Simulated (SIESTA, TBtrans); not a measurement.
# Green-function transport: 21 atomic layers of AlAs(001), As-terminated, between Pd(100) leads (relaxed at zero bias, lead layers held), part 3 of 4

Aim: how much does the transmission of 21 atomic layers of AlAs(001), As-terminated, between Pd(100) leads (relaxed at zero bias, lead layers held) hang on the level of theory, and what does each level cost? The current runs along the third cell vector; the first and last atoms are layers of the leads.

SIESTA 5.4.2 and TBtrans 5.4.2; PBE, numerical atomic orbitals (DZP), PseudoDojo norm-conserving files converted to PSML; other levels are named step by step (the session's first sound run).

So far. Step 3 (The electrode): SIESTA lists orbital radii in bohr. The longest on the lead's atoms, 7.50 bohr, is 3.97 Å, so two such orbitals overlap up to 7.94 Å; the nearest atoms of layers two apart are 10.05 Å apart. The projectors of the pseudopotentials let the Hamiltonian reach a little farther than the overlap. Step 4 (Self-consistent junction, 0 V, case PBE, DZP, periodic): This run is periodic; the leads' self-energies come in only at the next step.

In doubt: a PseudoDojo file used here is known to give poor structures and forces, which bears on pressures, cells, forces and phonons.

**5. Transmission at zero bias, case PBE, DZP, periodic**

This step: PBE, numerical atomic orbitals (DZP), PseudoDojo norm-conserving files converted to PSML; Hamiltonian of the periodic cell between leads' self-energies (TBtrans 5.4.2).

T(E) comes from the Green function of the saved Hamiltonian with both leads attached, energy by energy.

Contents of TBT.fdf:

```
TS.Voltage 0 eV
TBT.HS DEV.TSHS
%block TBT.k
  8 0 0 0.0
  0 8 0 0.0
  0 0 1 0.0
%endblock TBT.k
%block TBT.Contour.line
  from -1.02 eV to 1.02 eV
  delta 0.04 eV
  method mid-rule
%endblock TBT.Contour.line
TBT.T.Bulk true
TBT.DOS.Gf true
TBT.T.Eig 3
TBT.Elecs.Eta 0.0001 eV
%include DEV.fdf
```

Run with:

```
$ OMP_NUM_THREADS=1 mpirun -n 4 tbtrans TBT.fdf > periodic.tbt0.out
```

The program printed:

```text
[set-up: chosen lines alone; mixer, timer, moment and ruler lines and repeats of a warning are left out throughout]
                           *  WELCOME TO TBtrans  *
reinit: Reading from file TBT.fdf
reinit: System Label: DEV
tbt: Number of transport k-points = 34
tbt: Electronic temperature (reference)             =  300.0000 K
tbt: No applied bias
tbt:           >> Electrodes <<
tbt: >> Left
tbt:   Chemical shift                               =    0.000000 eV
tbt:   Electronic temperature                       =  300.000000 K
tbt:   Electrode self-energy imaginary Eta          =  0.1000E-03 eV
tbt: >> Right
tbt:   Chemical shift                               =    0.000000 eV
tbt:   Electronic temperature                       =  300.000000 K
tbt:   Electrode self-energy imaginary Eta          =  0.1000E-03 eV
ts:              >> TBtrans contour <<
 Left principal cell is perfect!
 Right principal cell is perfect!
Region (31): [A]-device
  [ 9 -- 39 ]
  [ 1 -- 8 ]
  [ 9 -- 14 ]
  [ 40 -- 47 ]
  [ 33 -- 39 ]
Region (5): [TRI] device region
tbt: [memory] sum of electrode and sparse: 19.527 MB
tbt: Estimated file size of DEV.TBT.nc: 5.486 MB
[...]
Currents (ensure entire Fermi function window):
Left -> Right, V [V] / I [A]:  0.00000     V /  0.00000     A
Left -> Right, V [V] / P [W]:  0.00000     V /  0.00000     W
```

Run time: 2.8 min. Hardware: 4 MPI ranks of Arm Neoverse V1, shared host; peak memory 0.27 GiB.

Numbers from this step:

* transmission at the Fermi level: 4.13e-5
* open channels of the lead: 3.509
* conductance: 3.33e-5 G₀
* conductance per area: 1.66e10 S/m²

One spin. Table of transmission by energy, zero at the Fermi level:

energy (eV), log10 transmission and a bar from the least value:
```
   -1.000       -1.2 ##############################
   -0.920       -3.3 ############
   -0.800       -3.8 ########
   -0.720       -4.0 ######
   -0.600       -4.2 ####
   -0.520       -4.3 ###
   -0.440       -4.4 ###
   -0.320       -4.5 ##
   -0.240       -4.5 ##
   -0.160       -4.5 #
   -0.040       -4.5 ##
    0.000       -4.4 ###
    0.040       -4.5 #
    0.160       -4.7 
    0.240       -4.7 
    0.320       -4.6 #
    0.440       -4.5 #
    0.520       -4.2 ####
    0.600       -4.3 ###
    0.720       -4.1 ######
    0.800       -3.8 ########
    0.920       -3.1 ##############
    0.960       -1.5 ###########################
    1.000       -2.0 #######################
```

At the mean Fermi level; k in fractions of b1, b2. Transmission by k:

```
    k1     k2   weight         t
-0.375      0  0.03125   2.80e-5
 -0.25      0  0.03125   1.04e-4
-0.125      0  0.03125   5.06e-5
     0      0  0.01562   0.00105
   0.5      0  0.01562   4.56e-5
-0.375  0.125  0.03125   1.14e-6
 -0.25  0.125  0.03125   2.29e-6
-0.125  0.125  0.03125   1.16e-5
     0  0.125  0.03125   4.61e-5
 0.125  0.125  0.03125   1.16e-5
  0.25  0.125  0.03125   2.29e-6
 0.375  0.125  0.03125   1.14e-6
   0.5  0.125  0.03125   1.42e-7
-0.375   0.25  0.03125   9.58e-9
 -0.25   0.25  0.03125   6.23e-7
-0.125   0.25  0.03125   2.32e-6
     0   0.25  0.03125   1.03e-4
 0.125   0.25  0.03125   2.32e-6
  0.25   0.25  0.03125   6.23e-7
 0.375   0.25  0.03125   9.58e-9
   0.5   0.25  0.03125  5.16e-15
-0.375  0.375  0.03125   1.14e-5
 -0.25  0.375  0.03125   9.89e-9
-0.125  0.375  0.03125   1.24e-6
     0  0.375  0.03125   2.77e-5
 0.125  0.375  0.03125   1.24e-6
  0.25  0.375  0.03125   9.89e-9
 0.375  0.375  0.03125   1.14e-5
   0.5  0.375  0.03125   3.44e-8
-0.375    0.5  0.03125   5.42e-8
 -0.25    0.5  0.03125  1.72e-14
-0.125    0.5  0.03125   1.44e-7
     0    0.5  0.01562   4.48e-5
   0.5    0.5  0.01562   6.64e-4
```

Mulliken DOS an atom, one spin over height of the atomic layer and energy from the Fermi level.

log10 of the mean of each cell in states/eV. Values, 12 rows by 16 columns:
```
-0.5 -0.6 -1.0 -1.1 -1.0 -0.9 -1.0 -0.8 -0.9 -0.9 -0.9 -1.2 -1.1 -0.7 -0.7 -1.0
-0.6 -0.8 -1.2 -1.7 -2.2 -2.6 -3.0 -3.1 -3.0 -2.7 -2.3 -1.9 -1.5 -0.9 -0.8 -1.0
-0.5 -0.9 -1.3 -1.8 -2.2 -2.7 -3.0 -3.2 -3.1 -2.8 -2.4 -2.0 -1.5 -1.0 -0.9 -1.0
-0.2 -0.8 -1.2 -1.7 -2.2 -2.8 -3.2 -3.4 -3.3 -2.9 -2.4 -1.9 -1.4 -0.9 -0.7 -0.9
-0.3 -0.7 -1.2 -1.7 -2.3 -2.9 -3.3 -3.6 -3.5 -3.0 -2.5 -1.9 -1.4 -0.8 -0.6 -0.5
-0.1 -0.7 -1.1 -1.7 -2.2 -2.7 -3.2 -3.5 -3.3 -2.9 -2.4 -1.9 -1.4 -0.9 -0.4 -0.1
 0.1 -0.6 -1.0 -1.6 -2.1 -2.6 -3.1 -3.4 -3.3 -2.8 -2.4 -1.8 -1.3 -0.8 -0.2  0.1
 0.2 -0.5 -0.9 -1.6 -2.1 -2.7 -3.1 -3.4 -3.3 -2.8 -2.3 -1.7 -1.2 -0.7 -0.1  0.1
 0.3 -0.5 -1.1 -1.7 -2.2 -2.7 -3.2 -3.5 -3.3 -2.9 -2.4 -1.8 -1.3 -0.8  0.0  0.0
 0.2 -0.6 -1.1 -1.7 -2.2 -2.7 -3.1 -3.4 -3.3 -2.8 -2.4 -1.9 -1.4 -0.9 -0.2  0.0
 0.1 -0.6 -1.2 -1.8 -2.2 -2.6 -2.9 -3.1 -3.0 -2.7 -2.4 -1.9 -1.4 -0.9 -0.2  0.0
 0.1 -0.6 -1.2 -1.4 -1.3 -1.2 -1.0 -1.0 -1.1 -1.1 -1.2 -1.3 -1.4 -1.0 -0.2  0.0
```
Columns: height of the atomic layer (Å) from 8.87 to 47.7 (not evenly spaced); rows upwards: energy from the Fermi level (eV) from -1 to 1.

One spin. Open channels of the lead against energy, zero at the Fermi level:

```
energy (eV)  open channels of the lead
     -1.000                       4.49
     -0.960                       4.56
     -0.880                       4.43
     -0.840                       4.25
     -0.800                       4.25
     -0.720                       4.62
     -0.680                       4.62
     -0.640                       4.62
     -0.560                       4.93
     -0.520                       4.37
     -0.440                       4.50
     -0.400                       4.49
     -0.360                       4.43
     -0.280                       4.62
     -0.240                       4.62
     -0.200                       4.99
     -0.120                       4.87
     -0.080                       4.62
     -0.040                       3.68
      0.000                       3.51
      0.040                       3.01
      0.080                       2.39
      0.120                       1.91
      0.200                       1.58
      0.240                       1.83
      0.280                       1.33
      0.360                       1.26
      0.400                       1.27
      0.440                       1.27
      0.520                       1.27
      0.560                       1.27
      0.640                       1.27
      0.680                       1.27
      0.720                       1.27
      0.800                       1.27
      0.840                       1.27
      0.880                       1.27
      0.960                       1.51
      1.000                       1.51
```

One spin; device region. Table of density of states, device by energy, zero at the Fermi level; read off at these points:

```
energy (eV)  density of states, device (states/eV)
     -1.000                                   14.7
     -0.920                                   10.1
     -0.880                                   10.6
     -0.840                                   11.9
     -0.800                                   10.3
     -0.720                                   9.84
     -0.640                                   10.1
     -0.600                                   10.9
     -0.520                                   14.8
     -0.440                                   20.4
     -0.360                                   12.8
     -0.320                                   13.1
     -0.240                                   16.5
     -0.160                                   12.7
     -0.120                                   11.5
     -0.040                                   9.35
      0.000                                   11.7
      0.040                                   7.82
      0.120                                   7.58
      0.160                                   4.54
      0.240                                   4.86
      0.320                                   4.18
      0.360                                   3.75
      0.440                                   4.40
      0.520                                   3.28
      0.600                                   1.96
      0.640                                   1.96
      0.720                                   3.30
      0.800                                   1.88
      0.880                                   4.10
      0.920                                   2.13
      1.000                                   3.18
```

The eigenchannel transmission by energy, zero at the Fermi level:

```
energy (eV)  channel 1  channel 2  channel 3
     -1.000     0.0634    0.00650     3.9e-4
     -0.920     3.5e-4     8.7e-5     5.0e-5
     -0.800     1.4e-4     1.1e-5     5.2e-6
     -0.720     9.8e-5     5.7e-6     1.3e-6
     -0.600     6.1e-5     2.7e-6     2.7e-7
     -0.520     4.8e-5     2.1e-6     1.2e-7
     -0.440     4.0e-5     1.1e-6     5.9e-8
     -0.320     3.1e-5     1.2e-6     2.0e-8
     -0.240     3.1e-5     1.3e-6     1.3e-8
     -0.160     2.7e-5     1.3e-6     1.1e-8
     -0.040     3.1e-5     1.5e-6     8.1e-9
      0.000     4.0e-5     1.4e-6     2.6e-9
      0.040     2.7e-5     1.6e-6     1.8e-9
      0.160     1.7e-5     2.1e-6     1.3e-9
      0.240     1.7e-5     2.6e-6     1.0e-9
      0.320     2.0e-5     3.3e-6    6.1e-12
      0.440     2.4e-5     4.9e-6    5.9e-16
      0.520     5.9e-5     6.6e-6    7.1e-16
      0.600     3.9e-5     9.2e-6    1.2e-15
      0.720     7.3e-5     1.6e-5    6.5e-15
      0.800     1.4e-4     2.5e-5    3.5e-14
      0.920     7.5e-4     5.3e-5    5.2e-12
      1.000    0.00924     3.9e-4     2.7e-6
```

The conductance is 3.3e-5 G0. That is a thermal mean; T at the Fermi level itself gives 4.1e-5 G0, and T(E) is not smooth near it. The largest eigenchannels at the Fermi level pass 4.0e-5 and 1.4e-6 (means over the transverse mesh). The layers next to the electrodes carry up to 3.1 times the density of states of their neighbours, as a mean over the energy window, which a clean join to the bulk electrodes would not give, so these densities of states aren't the junction's own. In two junctions of this kind that were run again with their own Hamiltonian in the electrode layers, the excess vanished and the conductance moved by 4 and 5 % (one of them with a smaller broadening too); single k-points can move more. By hand: With G0 = 2e²/h = 77.48 µS, G = 3.3e-5 × 77.48 µS = 0.00258 µS, a resistance of 388 MΩ a cell. Per area that is a resistance of 60.2 Ω µm². The largest transmission lies at normal incidence, 0.0010.

**6. Self-consistent junction, 0 V, case basis SZP**

This step: PBE, numerical atomic orbitals (SZP), PseudoDojo norm-conserving files converted to PSML; periodic run of the junction (SIESTA 5.4.2).

Changed here: basis SZP. A smaller basis is cheaper as a rule and a larger one more complete; the conductance shows what that is worth. The electrode was run again at this level first.

Contents of DEV.fdf:

```
SystemLabel DEV
NumberOfAtoms 47
NumberOfSpecies 3
%block ChemicalSpeciesLabel
  1 46 Pd
  2 33 As
  3 13 Al
%endblock ChemicalSpeciesLabel
LatticeConstant 1.0 Ang
%block LatticeVectors
  3.940000 0.000000 0.000000
  0.000000 3.940000 0.000000
  0.000000 0.000000 56.575738
%endblock LatticeVectors
AtomicCoordinatesFormat Ang
%block AtomicCoordinatesAndAtomicSpecies
  0.000000 0.000000 0.985000 1
  1.970000 1.970000 0.985000 1
  1.970000 0.000000 2.955000 1
  0.000000 1.970000 2.955000 1
  0.000000 0.000000 4.925000 1
  1.970000 1.970000 4.925000 1
  1.970000 0.000000 6.895000 1
  0.000000 1.970000 6.895000 1
  0.000000 0.000000 8.892685 1
  1.970000 1.970000 8.856078 1
  1.970000 0.000000 10.829993 1
  0.000000 1.970000 10.943176 1
  0.000000 0.000000 12.525428 2
  1.970000 0.000000 14.084269 3
  1.970000 1.970000 15.553916 2
  0.000000 1.970000 17.030591 3
  0.000000 0.000000 18.494693 2
  1.970000 0.000000 19.963616 3
  1.970000 1.970000 21.432192 2
  0.000000 1.970000 22.900022 3
  -0.000000 0.000000 24.369055 2
  1.970000 0.000000 25.835395 3
  1.970000 1.970000 27.302312 2
  0.000000 1.970000 28.769907 3
  0.000000 -0.000000 30.236387 2
  1.970000 0.000000 31.706018 3
  1.970000 1.970000 33.174888 2
  0.000000 1.970000 34.642735 3
  0.000000 0.000000 36.111718 2
  1.970000 0.000000 37.575101 3
  1.970000 1.970000 39.050927 2
  0.000000 1.970000 40.521246 3
  0.000000 0.000000 42.079835 2
  1.970000 0.000000 43.662583 1
  0.000000 1.970000 43.776083 1
  0.000000 0.000000 45.713964 1
  1.970000 1.970000 45.750496 1
  1.970000 0.000000 47.721633 1
  0.000000 1.970000 47.707528 1
  0.000000 0.000000 49.680738 1
  1.970000 1.970000 49.680738 1
  1.970000 0.000000 51.650738 1
  0.000000 1.970000 51.650738 1
  0.000000 0.000000 53.620738 1
  1.970000 1.970000 53.620738 1
  1.970000 0.000000 55.590738 1
  0.000000 1.970000 55.590738 1
%endblock AtomicCoordinatesAndAtomicSpecies
XC.Functional GGA
XC.Authors PBE
PAO.BasisSize SZP
PAO.EnergyShift 0.01 Ry
PAO.SplitNorm 0.15
Mesh.Cutoff 300 Ry
ElectronicTemperature 300 K
Spin non-polarized
MaxSCFIterations 200
SCF.MustConverge true
SCF.DM.Tolerance 0.0001
SCF.H.Tolerance 0.001 eV
SCF.Mixer.Method Pulay
SCF.Mixer.Weight 0.05
SCF.Mixer.History 10
WriteMullikenPop 1
%block kgrid.MonkhorstPack
  6 0 0 0.0
  0 6 0 0.0
  0 0 2 0.0
%endblock kgrid.MonkhorstPack
%block TS.Elecs
  Left
  Right
%endblock TS.Elecs
%block TS.Elec.Left
  HS ELEC.TSHS
  DM-init bulk
  chemical-potential Left
  semi-inf-direction -A3
  electrode-position 1
  bulk true
  Eta 0.0001 eV
  Out-of-core true
  tbt.Out-of-core false
%endblock TS.Elec.Left
%block TS.Elec.Right
  HS ELEC.TSHS
  DM-init bulk
  chemical-potential Right
  semi-inf-direction +A3
  electrode-position end -1
  bulk true
  Eta 0.0001 eV
  Out-of-core true
  tbt.Out-of-core false
%endblock TS.Elec.Right
%block TS.ChemPots
  Left
  Right
%endblock TS.ChemPots
%block TS.ChemPot.Left
  mu V/2
  contour.eq
    begin
      C-Left
      T-Left
    end
%endblock TS.ChemPot.Left
%block TS.Contour.C-Left
  part circle
  from -110.0 eV + V/2 to -10 kT + V/2
  points 40
  method g-legendre
%endblock TS.Contour.C-Left
%block TS.Contour.T-Left
  part tail
  from prev to inf
  points 10
  method g-fermi
%endblock TS.Contour.T-Left
%block TS.ChemPot.Right
  mu -V/2
  contour.eq
    begin
      C-Right
      T-Right
    end
%endblock TS.ChemPot.Right
%block TS.Contour.C-Right
  part circle
  from -110.0 eV - V/2 to -10 kT - V/2
  points 40
  method g-legendre
%endblock TS.Contour.C-Right
%block TS.Contour.T-Right
  part tail
  from prev to inf
  points 10
  method g-fermi
%endblock TS.Contour.T-Right
TS.Elecs.Neglect.Principal true
TS.Contours.Eq.Pole 2.5 eV
%block TS.Contours.nEq
  neq
%endblock TS.Contours.nEq
%block TS.Contour.nEq.neq
  part line
  from -|V|/2 - 5 kT to |V|/2 + 5 kT
  delta 0.02 eV
  method mid-rule
%endblock TS.Contour.nEq.neq
Diag.ParallelOverK true
SaveElectrostaticPotential true
DM.UseSaveDM true
SolutionMethod diagon
TS.HS.Save true
```

Run with:

```
$ OMP_NUM_THREADS=1 mpirun -n 4 siesta DEV.fdf > szp.scf0.out
```

The program printed:

```text
[...]
initatomlists: Number of atoms, orbitals, and projectors:     47   582   846
siesta: k-grid: Number of k-points = 46
Attempting to read DM from file... Failed...
InitMesh: MESH = 48 x 48 x 600 = 1382400
[...]
iscf     Eharris(eV)        E_KS(eV)     FreeEng(eV)     dDmax    Ef(eV) dHmax(eV)
[...]
scf:   38  -128190.820112  -128190.820108  -128190.996901  0.000027 -4.855826  0.001956
   scf:   39  -128190.820108  -128190.820108  -128190.996902  0.000038 -4.855840  0.004394
   scf:   40  -128190.820109  -128190.820109  -128190.996902  0.000014 -4.855796  0.001374
   scf:   41  -128190.820110  -128190.820109  -128190.996902  0.000009 -4.855822  0.000537
[...]
SCF Convergence by DM+H criterion
max |DM_out - DM_in|         :     0.0000093349
max |H_out - H_in|      (eV) :     0.0005369972
SCF cycle converged after 41 iterations
siesta:         Total = -128190.820109
siesta:         Fermi =      -4.855822
Job completed
```

It took 8.4 min on 4 MPI ranks; peak memory 1.8 GiB.

Numbers from this step:

```yaml
free_energy: -128190.9969 eV
fermi_energy: -4.856 eV
orbitals: 582
lead_step: 0.01429 eV
```

Counted from each run's Fermi level, the end layer's on-site energies lie 0.014 eV from those of the bulk electrode, a small step on average. The largest force on an atom between the electrode layers is 0.51 eV/Å.

(Part 3 of 4 ends here.)

[Logs are printed without paths, hosts, clocks, repeated set-up lines and the standing remarks that a program may print on its own settings, such as how far it seeks lower states.]

[Hosts, paths, dates, database ids (printed as entryN), source tags and the programs' standing remarks are cut or masked in the printed files.]

[The hand estimate by Mott's formula is printed only where it lies within 25 % of the full integral.]
